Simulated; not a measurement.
# Hybrid functionals on random alloy of the zinc-blende GaP-GaAs line, x = 0.625 (64 atoms), part 2 of 3

What does exact exchange change in random alloy of the zinc-blende GaP-GaAs line, x = 0.625 (64 atoms)?

Kohn-Sham DFT, PBE, PAW (set soft_2), plane waves.

The cell: 32 Ga, 12 P and 20 As. The host structure and its lattice constant were typed by rule, without a check against the phase diagram. The Brillouin zone is sampled at Γ only, in a cell whose shortest periodic width is 11 Å.

So far. Step 3 (Functional HSE06): Forces differ from the reference by 12 meV/Å r.m.s., 3.7 % of their size; the pressure by -2.0 GPa and the gap by +0.95 eV. It took 9.7 min and 24 cycles; the reference's time can't be set against it, since the two runs asked for unlike analyses.

### 4. Functional r2SCAN (500 eV)

The meta-GGA r2SCAN uses the kinetic energy density as well as the density and its gradient. Besides, the cutoff goes from 420 to 500 eV.

This step: Kohn-Sham DFT, r2SCAN, PAW (set soft_2), plane waves.

The input, input.yaml:

```yaml
crystal:
  lattice:
    - [11.32, 0.0, 0.0]
    - [0.0, 11.32, 0.0]
    - [0.0, 0.0, 11.32]
  atoms:
    [... the 64 atom lines of step 2 ...]
kpoints:
  mp_grid: { grid: [1, 1, 1] }
hamiltonian:
  xc: r2scan
scf:
  occupations: { method: fixed }
output:
  forces: true
  stress: true
  populations: true
  dos:
    method: { smearing: { sigma: 0.08 } }
    de: 0.1
    projected: { site_lists: { As: [As], Ga: [Ga], P: [P] } }
  eigenvalues: true
```

On the command line:

```sh
dft run input.yaml --threads 4 --pin off --max-ram 8192MiB --backend cpu --events-out ev --progress --plain --runs-dir out
```

Numbers of over 12 decimals in the logs are rounded to 6 here.

The program printed:

```text
[...]
Crystal: 64 atoms, lattice volume = 1450.572 Å³
Basis set: ecut = 500 eV, 36785 PW (Γ), exchange–correlation on 360×360×360 points (64 copies of the dense FFT grid, shifted against one another)
Bands: 466, of which v1, the nominal top of the filled ones, is band 388 counted from 1 (387 counted from 0)
Symmetry: 1 space group operations
[...]
k-points: 1
[...]
SCF iter   1: F=—  HF=-227713.643823 eV  |F-HF|=—  |Δ(HF+E_count)|=         —  Δρ=9.35e-3  dr2=5.33e-1  dr2_τ=1.69e-1  ethr=1.77e-3  ⟨swp⟩=5.0  Hψ=1439  notcnv=0  defer=73
[...]
SCF iter   8: F=—  HF=-227713.975290 eV  |F-HF|=—  |Δ(HF+E_count)|=   5.25e-7  Δρ=4.57e-6  dr2=7.53e-7  dr2_τ=6.87e-9  ethr=4.96e-10  ⟨swp⟩=2.0  Hψ=746  notcnv=0  defer=76
SCF iter   9: F=-227713.975290 eV  HF=-227713.975290 eV  |F-HF|=2.86e-8  |Δ(HF+E_count)|=   1.39e-7  Δρ=1.75e-6  dr2=4.44e-8  dr2_τ=6.00e-10  ethr=1.29e-11  ⟨swp⟩=14.0  Hψ=3591  notcnv=0
SCF 1 converged in 9 iterations: F = -227713.975290 eV  dr2 = 4.44e-8
[...]
SCF converged after 9 iterations
Free energy (F): -227713.975290 eV
[...]
Internal energy: -227713.975290 eV  (E = F + TS)
E sigma→0 (E₀):  -227713.975290 eV
Fermi energy:    7.087090 eV
[...]
Σ components = -227713.975290   (vs F -227713.975290, Δ=0.00e0)
--- Forces (eV/Å), atoms counted from 1 ---
  atom   1  Ga    -0.78239685     0.55861045     0.33769755
  atom   2  P      0.30941033    -0.17116702     0.36073272
  atom   3  Ga    -0.08337636    -0.09668259    -0.68341199
  atom   4  As     0.02646776    -0.10481180     0.46992938
[...]
atom  64  As     0.00095881    -0.13712394     0.00442765
  max |Σ_I F_I| component: 3.06e-6 eV/Å
--- Stress (GPa, compression-positive) ---
       -2.469138       0.052322      -0.073002
        0.052322      -2.455805       0.105790
       -0.073002       0.105790      -2.463228
  P = ⅓ Tr σ = -2.4627 GPa (-24.627 kbar)
--- Band table (eV) ---
[...]
--- Löwdin populations: 64 sites ---
  site symbol       q [e]
     0     Ga     12.8855
     1      P      5.0721
     2     Ga     12.8808
[...]
63     As     15.0748
  spilling = 0.001849 (of n_electrons = 776.000000)
```

Wall time 78 s (4 threads of Arm Neoverse V1, shared host); peak memory 4.6 GiB; 5.1 min of CPU time.

Forces differ from the reference by 12 meV/Å r.m.s., 3.7 % of their size; the pressure by -2.6 GPa and the gap by +0.49 eV. It took 78 s and 9 cycles; the reference's time can't be set against it, since the two runs asked for unlike analyses.

### 5. Functional LDA

LDA has no gradient correction and tends to overbind.

This step: Kohn-Sham DFT, LDA, PAW (set soft_2), plane waves.

Edit input.yaml of step 4 so:

```diff
@@ -10,3 +10,3 @@
 hamiltonian:
-  xc: r2scan
+  xc: lda
 scf:
```

The program printed:

```text
[...]
Crystal: 64 atoms, lattice volume = 1450.572 Å³
Basis set: ecut = 420 eV, 28353 PW (Γ)
Bands: 466, of which v1, the nominal top of the filled ones, is band 388 counted from 1 (387 counted from 0)
Symmetry: 1 space group operations
[...]
k-points: 1
[...]
SCF iter   1: F=—  HF=-222822.176791 eV  |F-HF|=—  |Δ(HF+E_count)|=         —  Δρ=3.64e-3  dr2=1.46e-1  ethr=1.77e-3  ⟨swp⟩=5.0  Hψ=1438  notcnv=0  defer=73
[...]
SCF iter   7: F=—  HF=-222822.073321 eV  |F-HF|=—  |Δ(HF+E_count)|=   1.55e-7  Δρ=4.99e-6  dr2=6.35e-7  ethr=4.46e-10  ⟨swp⟩=2.0  Hψ=781  notcnv=0  defer=76
SCF iter   8: F=-222822.073321 eV  HF=-222822.073321 eV  |F-HF|=2.49e-8  |Δ(HF+E_count)|=   3.52e-8  Δρ=1.70e-6  dr2=5.19e-8  ethr=1.29e-11  ⟨swp⟩=12.0  Hψ=3096  notcnv=0
SCF 1 converged in 8 iterations: F = -222822.073321 eV  dr2 = 5.19e-8
[...]
SCF converged after 8 iterations
Free energy (F): -222822.073321 eV
[...]
Internal energy: -222822.073321 eV  (E = F + TS)
E sigma→0 (E₀):  -222822.073321 eV
Fermi energy:    7.036218 eV
[...]
Σ components = -222822.073321   (vs F -222822.073321, Δ=0.00e0)
--- Forces (eV/Å), atoms counted from 1 ---
  atom   1  Ga    -0.72746654     0.52372852     0.31551154
  atom   2  P      0.28681003    -0.15953396     0.33210159
  atom   3  Ga    -0.08107349    -0.08864481    -0.63864869
  atom   4  As     0.03105564    -0.09369126     0.43470518
[...]
atom  64  As    -0.00420267    -0.12470108     0.00443335
  max |Σ_I F_I| component: 2.21e-6 eV/Å
--- Stress (GPa, compression-positive) ---
       -4.708650       0.042489      -0.063760
        0.042489      -4.696864       0.094236
       -0.063760       0.094236      -4.703903
  P = ⅓ Tr σ = -4.7031 GPa (-47.031 kbar)
--- Band table (eV) ---
[...]
--- Löwdin populations: 64 sites ---
  site symbol       q [e]
     0     Ga     12.9517
     1      P      5.0094
     2     Ga     12.9425
[...]
63     As     15.0190
  spilling = 0.001658 (of n_electrons = 776.000000)
```

Wall time 30 s (4 threads); peak memory 2 GiB.

Forces differ from the reference by 32 meV/Å r.m.s., 9.4 % of their size; the pressure by -4.8 GPa and the gap by -0.23 eV.

### 6. Functional PBE0

PBE0 mixes in a quarter of exact exchange at all ranges.

This step: Kohn-Sham DFT, PBE0, PAW (set soft_2), plane waves.

Edit input.yaml of step 5 so:

```diff
@@ -10,3 +10,3 @@
 hamiltonian:
-  xc: lda
+  xc: pbe0
 scf:
```

The program printed:

```text
[...]
Crystal: 64 atoms, lattice volume = 1450.572 Å³
Basis set: ecut = 420 eV, 28353 PW (Γ), exchange–correlation on 160×160×160 points (8 copies of the dense FFT grid, shifted against one another)
Bands: 466, of which v1, the nominal top of the filled ones, is band 388 counted from 1 (387 counted from 0)
Symmetry: 1 space group operations
[...]
k-points: 1
[...]
SCF iter   1: F=—  HF=-227264.848621 eV  |F-HF|=—  |Δ(HF+E_count)|=         —  Δρ=1.73e-3  dr2=2.63e-2  ethr=1.77e-3  ⟨swp⟩=9.0  Hψ=1960  notcnv=0
[...]
SCF iter   5: F=—  HF=-227264.859263 eV  |F-HF|=—  |Δ(HF+E_count)|=   7.29e-5  Δρ=8.56e-5  dr2=1.52e-4  ethr=1.91e-8  ⟨swp⟩=5.0  Hψ=2212  notcnv=0  defer=25
SCF iter   6: F=-227264.859278 eV  HF=-227264.859277 eV  |F-HF|=1.18e-6  |Δ(HF+E_count)|=   1.39e-5  Δρ=2.81e-5  dr2=1.03e-5  ethr=1.91e-8  ⟨swp⟩=3.0  Hψ=1130  notcnv=0
SCF 1 stopped early in 6 iterations: F = -227264.859278 eV  dr2 = 1.03e-5
[...]
Frozen-core exchange: fock
SCF iter   1: F=—  HF=-227315.650471 eV  |F-HF|=—  |Δ(HF+E_count)|=         —  Δρ=1.19e-2  dr2=7.91e-1  ethr=1.33e-8  ⟨swp⟩=10.0  Hψ=3484  notcnv=0
[...]
SCF iter   7: F=—  HF=-227315.566738 eV  |F-HF|=—  |Δ(HF+E_count)|=   1.15e-2  Δρ=2.75e-4  dr2=5.73e-4  ethr=1.32e-8  ⟨swp⟩=5.0  Hψ=1884  notcnv=0
SCF iter   8: F=-227315.566436 eV  HF=-227315.566446 eV  |F-HF|=1.02e-5  |Δ(HF+E_count)|=   2.93e-4  Δρ=3.00e-5  dr2=3.70e-5  ethr=1.32e-8  ⟨swp⟩=4.0  Hψ=1589  notcnv=0
SCF 2 stopped early in 8 iterations: F = -227315.566436 eV  dr2 = 3.70e-5
[...]
hybrid outer 1: dexx = +4.351e-1 eV, tail = 1.48e-3 eV
Frozen-core exchange: fock
SCF iter   1: F=—  HF=-227315.565680 eV  |F-HF|=—  |Δ(HF+E_count)|=         —  Δρ=6.68e-5  dr2=1.01e-4  ethr=9.52e-7  ⟨swp⟩=4.0  Hψ=1143  notcnv=0
[...]
SCF iter   7: F=—  HF=-227315.565725 eV  |F-HF|=—  |Δ(HF+E_count)|=   1.07e-7  Δρ=8.61e-7  dr2=2.58e-8  ethr=6.35e-12  ⟨swp⟩=7.0  Hψ=1395  notcnv=0  defer=20
SCF iter   8: F=-227315.565725 eV  HF=-227315.565725 eV  |F-HF|=1.46e-9  |Δ(HF+E_count)|=   5.01e-9  Δρ=2.69e-7  dr2=4.09e-9  ethr=4.46e-12 (applied; sched 2.88e-12)  ⟨swp⟩=4.0  Hψ=1093  notcnv=0  defer=20
SCF 3 converged in 8 iterations: F = -227315.565725 eV  dr2 = 4.09e-9
[...]
Frozen-core exchange: fock
SCF iter   1: F=—  HF=-227315.565724 eV  |F-HF|=—  |Δ(HF+E_count)|=         —  Δρ=1.66e-6  dr2=5.11e-8  ethr=4.48e-10  ⟨swp⟩=9.0  Hψ=1272  notcnv=0
[...]
SCF iter   3: F=-227315.565724 eV  HF=-227315.565724 eV  |F-HF|=7.28e-10  |Δ(HF+E_count)|=   2.82e-9  Δρ=2.09e-7  dr2=1.22e-9  ethr=4.12e-12 (applied; sched 1.26e-12)  ⟨swp⟩=3.0  Hψ=1046  notcnv=0  defer=20
SCF 4 converged in 3 iterations: F = -227315.565724 eV  dr2 = 1.22e-9
[...]
Free energy (F): -227315.565724 eV
Frozen-core exchange: fock
[...]
Internal energy: -227315.565724 eV  (E = F + TS)
E sigma→0 (E₀):  -227315.565724 eV
Fermi energy:    6.529479 eV
[...]
Σ components = -227315.565724   (vs F -227315.565724, Δ=-5.82e-11)
--- Forces (eV/Å), atoms counted from 1 ---
  atom   1  Ga    -0.81776438     0.58186216     0.35184419
  atom   2  P      0.32606225    -0.17794018     0.37670598
  atom   3  Ga    -0.08376104    -0.10117753    -0.71264115
  atom   4  As     0.02307893    -0.10802896     0.48893290
[...]
atom  64  As     0.00047332    -0.13969593     0.00545512
  max |Σ_I F_I| component: 4.43e-5 eV/Å
--- Stress (GPa, compression-positive) ---
       -2.134185       0.058762      -0.080350
        0.058762      -2.120974       0.114926
       -0.080350       0.114926      -2.126218
  P = ⅓ Tr σ = -2.1271 GPa (-21.271 kbar)
--- Band table (eV) ---
[...]
--- Löwdin populations: 64 sites ---
  site symbol       q [e]
     0     Ga     12.8680
     1      P      5.0957
     2     Ga     12.8740
[...]
63     As     15.0782
  spilling = 0.001781 (of n_electrons = 776.000000)
```

Elapsed: 9.9 min, on 4 threads; peak memory 4.9 GiB; 38 min of CPU time.

Forces differ from the reference by 13 meV/Å r.m.s., 3.9 % of their size; the pressure by -2.3 GPa and the gap by +1.6 eV. It took 9.9 min and 25 cycles; the reference's time can't be set against it, since the two runs asked for unlike analyses.

### 7. Functional PBEsol

PBEsol restores the gradient expansion of exchange for slowly varying densities and usually gives shorter bonds in solids than PBE.

This step: Kohn-Sham DFT, PBEsol, PAW (set soft_2), plane waves.

Edit input.yaml of step 6 so:

```diff
@@ -10,3 +10,3 @@
 hamiltonian:
-  xc: pbe0
+  xc: pbesol
 scf:
```

The program printed:

```text
[...]
Crystal: 64 atoms, lattice volume = 1450.572 Å³
Basis set: ecut = 420 eV, 28353 PW (Γ), exchange–correlation on 160×160×160 points (8 copies of the dense FFT grid, shifted against one another)
Bands: 466, of which v1, the nominal top of the filled ones, is band 388 counted from 1 (387 counted from 0)
Symmetry: 1 space group operations
[...]
k-points: 1
[...]
SCF iter   1: F=—  HF=-224938.075753 eV  |F-HF|=—  |Δ(HF+E_count)|=         —  Δρ=1.55e-3  dr2=6.31e-2  ethr=1.77e-3  ⟨swp⟩=5.0  Hψ=1438  notcnv=0  defer=73
[...]
SCF iter   7: F=—  HF=-224938.000510 eV  |F-HF|=—  |Δ(HF+E_count)|=   5.59e-6  Δρ=5.52e-6  dr2=6.11e-7  ethr=4.28e-10  ⟨swp⟩=3.0  Hψ=846  notcnv=0  defer=76
SCF iter   8: F=-224938.000511 eV  HF=-224938.000511 eV  |F-HF|=4.34e-8  |Δ(HF+E_count)|=   4.70e-7  Δρ=1.60e-6  dr2=2.32e-8  ethr=1.29e-11  ⟨swp⟩=12.0  Hψ=3014  notcnv=0
SCF 1 converged in 8 iterations: F = -224938.000511 eV  dr2 = 2.32e-8
[...]
SCF converged after 8 iterations
Free energy (F): -224938.000511 eV
[...]
Internal energy: -224938.000511 eV  (E = F + TS)
E sigma→0 (E₀):  -224938.000511 eV
Fermi energy:    7.204734 eV
[...]
Σ components = -224938.000511   (vs F -224938.000511, Δ=0.00e0)
--- Forces (eV/Å), atoms counted from 1 ---
  atom   1  Ga    -0.76121288     0.54561991     0.33231485
  atom   2  P      0.29825214    -0.16295218     0.33818287
  atom   3  Ga    -0.07056081    -0.10080059    -0.66635567
  atom   4  As     0.02483024    -0.09389948     0.44446199
[...]
atom  64  As    -0.00773523    -0.12105654     0.00789426
  max |Σ_I F_I| component: 1.27e-5 eV/Å
--- Stress (GPa, compression-positive) ---
       -2.721583       0.052319      -0.074545
        0.052319      -2.709001       0.107180
       -0.074545       0.107180      -2.716194
  P = ⅓ Tr σ = -2.7156 GPa (-27.156 kbar)
--- Band table (eV) ---
[...]
--- Löwdin populations: 64 sites ---
  site symbol       q [e]
     0     Ga     12.9350
     1      P      5.0288
     2     Ga     12.9318
[...]
63     As     15.0270
  spilling = 0.001655 (of n_electrons = 776.000000)
```

The job ended after 31 s (4 threads; peak memory 2.2 GiB; 2 min of CPU time).

Forces differ from the reference by 17 meV/Å r.m.s., 5.1 % of their size; the pressure by -2.9 GPa and the gap by -0.077 eV.

### 8. Another try, on a changed input

A doubtful change is made on purpose, to see how the program answers.

This step: Kohn-Sham DFT, PBE, PAW (set soft_2), localised support functions (low), truncated density matrix.

input.yaml, the sections that differ from step 7:

```yaml
hamiltonian:
  xc: pbe
scf:
  occupations: { method: fixed }
  eigensolver:
    kind:
      support_functions: { accuracy: low, density_matrix: { truncated: {} } }
  max_iter: 50
output:
  forces: true
  eigenvalues: true
  populations: true
# crystal, kpoints: as in step 7
```

The program printed:

```text
Error: 2 input errors — fix all and re-run
  1. scf.eigensolver.kind.support_functions.density_matrix.truncated with output.eigenvalues: true / output.band_residual_tolerance — output.eigenvalues: true solves for levels over bands that are not computed with a truncated density matrix; leave output.eigenvalues out, or use density_matrix: full
  2. scf.eigensolver.kind.support_functions.density_matrix.truncated with output.populations / output.dos.projected / output.hubbard — populations and occupation matrices are of bands that are not computed with a truncated density matrix; use density_matrix: full
```

Run time: 0.03 s. Hardware: 4 threads; peak memory 0.04 GiB.

The run ended with an error.

The program's message: “Error: 2 input errors — fix all and re-run”

The fault in the input: levels asked of a truncated density matrix (support_functions.accuracy = "low" and support_functions.density_matrix.truncated = {}). The fix is to ask for no levels or populations, or keep the full density matrix.

### 9. All settings compared

Differences are against the plane-wave reference (Kohn-Sham DFT, PBE, PAW (set soft_2), plane waves), whose r.m.s. force component is 0.335 eV/Å. Times are for 4 threads of Arm Neoverse V1, shared host. The reference's time includes grids, which some other runs skip.

| run | Δ force, r.m.s. (meV/Å) | share of r.m.s. force (%) | Δ pressure (GPa) | Δ gap (eV) | cycles | time | host memory (GiB) |
| --- | --- | --- | --- | --- | --- | --- | --- |
| reference | - | - | - | - | 9 | 37 s | 2.2 |
| functional HSE06 | 12.2 | 3.65 | -2.03 | 0.951 | 24 | 9.7 min | 4.9 |
| functional r2SCAN (500 eV) | 12.4 | 3.71 | -2.61 | 0.492 | 9 | 78 s | 4.6 |
| functional LDA | 31.7 | 9.45 | -4.85 | -0.233 | 8 | 30 s | 2.0 |
| functional PBE0 | 13.2 | 3.95 | -2.27 | 1.61 | 25 | 9.9 min | 4.9 |
| functional PBEsol | 17.0 | 5.08 | -2.86 | -0.077 | 8 | 31 s | 2.2 |

### 10. What the reference run shows

With the settings judged, the reference run is read for its physics.

Length of the force by element:

| element | coordination | atoms | mean length of the force (eV/Å) | spread | least | most |
| --- | --- | --- | --- | --- | --- | --- |
| As | all | 20 | 0.425 | 0.213 | 0.123 | 0.971 |
| Ga | all | 32 | 0.643 | 0.275 | 0.0981 | 1.17 |
| P | all | 12 | 0.323 | 0.0987 | 0.181 | 0.492 |

Löwdin charges by element (they lack the spilled electrons, 0.021 e an atom on average):

| element | coordination | atoms | mean charge (e) | spread | least | most |
| --- | --- | --- | --- | --- | --- | --- |
| As | all | 20 | -0.0353 | 0.0034 | -0.0424 | -0.0288 |
| Ga | all | 32 | 0.0835 | 0.0031 | 0.0778 | 0.0907 |
| P | all | 12 | -0.0522 | 0.0044 | -0.0599 | -0.0436 |

Density of states as counts of states in windows of 1 eV (from the Fermi level), total and the larger projections:

| from (eV) | to (eV) | total | Ga p | As p | P p | Ga s | P s |
| --- | --- | --- | --- | --- | --- | --- | --- |
| -10 | -9 | 15.9 | 4.3 | 0.1 | 0.0 | 0.3 | 6.9 |
| -9 | -7 | 0.0 | 0.0 | 0.0 | 0.0 | 0.0 | 0.0 |
| -7 | -6 | 26.0 | 1.6 | 7.5 | 3.8 | 12.7 | 0.1 |
| -6 | -5 | 24.0 | 2.3 | 6.2 | 3.7 | 8.8 | 1.2 |
| -5 | -4 | 1.2 | 0.0 | 0.3 | 0.2 | 0.4 | 0.1 |
| -4 | -3 | 58.7 | 18.0 | 20.5 | 12.4 | 4.7 | 1.0 |
| -3 | -2 | 12.1 | 4.1 | 4.7 | 3.3 | 0.0 | 0.0 |
| -2 | -1 | 59.5 | 16.2 | 25.4 | 17.2 | 0.0 | 0.0 |
| -1 | 0 | 7.0 | 1.4 | 3.8 | 1.7 | 0.0 | 0.0 |
| 0 | 1 | 5.8 | 0.5 | 1.9 | 1.2 | 1.2 | 0.3 |
| 1 | 2 | 21.4 | 6.4 | 2.4 | 1.5 | 5.4 | 1.4 |
| 2 | 3 | 34.4 | 12.4 | 5.2 | 3.5 | 8.1 | 1.2 |
| 3 | 4 | 18.0 | 8.3 | 2.2 | 1.4 | 1.5 | 0.9 |
| 4 | 5 | 40.0 | 15.1 | 8.1 | 5.8 | 4.4 | 0.0 |

The curve was stored every 0.10 eV, coarse against its broadening of 0.08 eV, so these counts are rough.

With fixed occupations the program's Fermi level is the highest filled level.

Between -26 and -10 eV lie 368 more states.

The stored curve holds about 576 of the 776 electrons; the rest, give or take the few that broadening carries across the Fermi level, lie in deeper levels below its range.

The levels nearest the highest filled one (over half full), pooled over k-points and spins:

| level less the highest filled one (eV) | occupation |
| --- | --- |
| -1.06 | 2 |
| -1.05 | 2 |
| -1.03 | 2 |
| -0.0449 | 2 |
| -0.0397 | 2 |
| 0 | 2 |
| 0.606 | 0 |
| 1.05 | 0 |
| 1.07 | 0 |
| 1.07 | 0 |
| 1.09 | 0 |
| 1.53 | 0 |

Electrostatic potential energy in the ac plane at fractional y = 0.122, with atoms of P and As within 0.2 Å of it. With pseudopotentials it is smooth inside the atoms' cores, unlike the true potential.

Values in eV, 13 rows by 16 columns, each cell a mean:
```
  9  10  11  10   8   0  -1   5   9  10  11  10   8  -2  -5   7
 10  11  11  10   4   1   7  -2  10  11  11  10   4 -27 -31  -2
 10  10  10   9   7  -1  -2   5   9  10  10   9   8  -5  -8   6
  8   3   2   7   9  10  10  10   8   3   1   6   9  10  10  10
  3   1   4  -1  10  11  11  10   5  -1   6  -2  10  11  11  10
  6  -3  -2   3  10  11  11  10   7  -3  -2   2  10  10  11  10
  9   9   9   9   9   7   7   8   9   9   9   9   9   7   6   8
 10  11  11  10   5  -2   0   1  10  11  11  10   5  -2   0   1
 10  11  11  10   4  -2   1   1  10  11  11  10   5  -2   1   0
  9  10  10   9   8   6   6   9   9   9   9   9   8   6   6   8
  7 -10 -13   5  10  10  11  10   8 -12 -17   3  10  10  11  10
  4 -27 -30  -1  10  11  11  10   6 -24 -30  -2  10  11  11  11
  8   2   0   8  10  10  10   9   9   4   2   8   9  10  10  10
```
Columns run along a (11.3 Å; values clipped at the 3rd and 97th percentile), rows up along c (11.3 Å). Atoms in or near the plane, at fractional coordinates: P at (0.12, 0.12), As at (0.37, 0.37), As at (0.12, 0.63), As at (0.38, 0.87), P at (0.63, 0.13), As at (0.88, 0.37), As at (0.63, 0.63), P at (0.87, 0.87).

[end of part 2 of 3]

[Logs are printed without paths, hosts, clocks, repeated set-up lines and the standing remarks that a program may print on its own settings, such as how far it seeks lower states.]

[Hosts, paths, dates, database ids (printed as entryN), source tags and the programs' standing remarks are cut or masked in the printed files.]
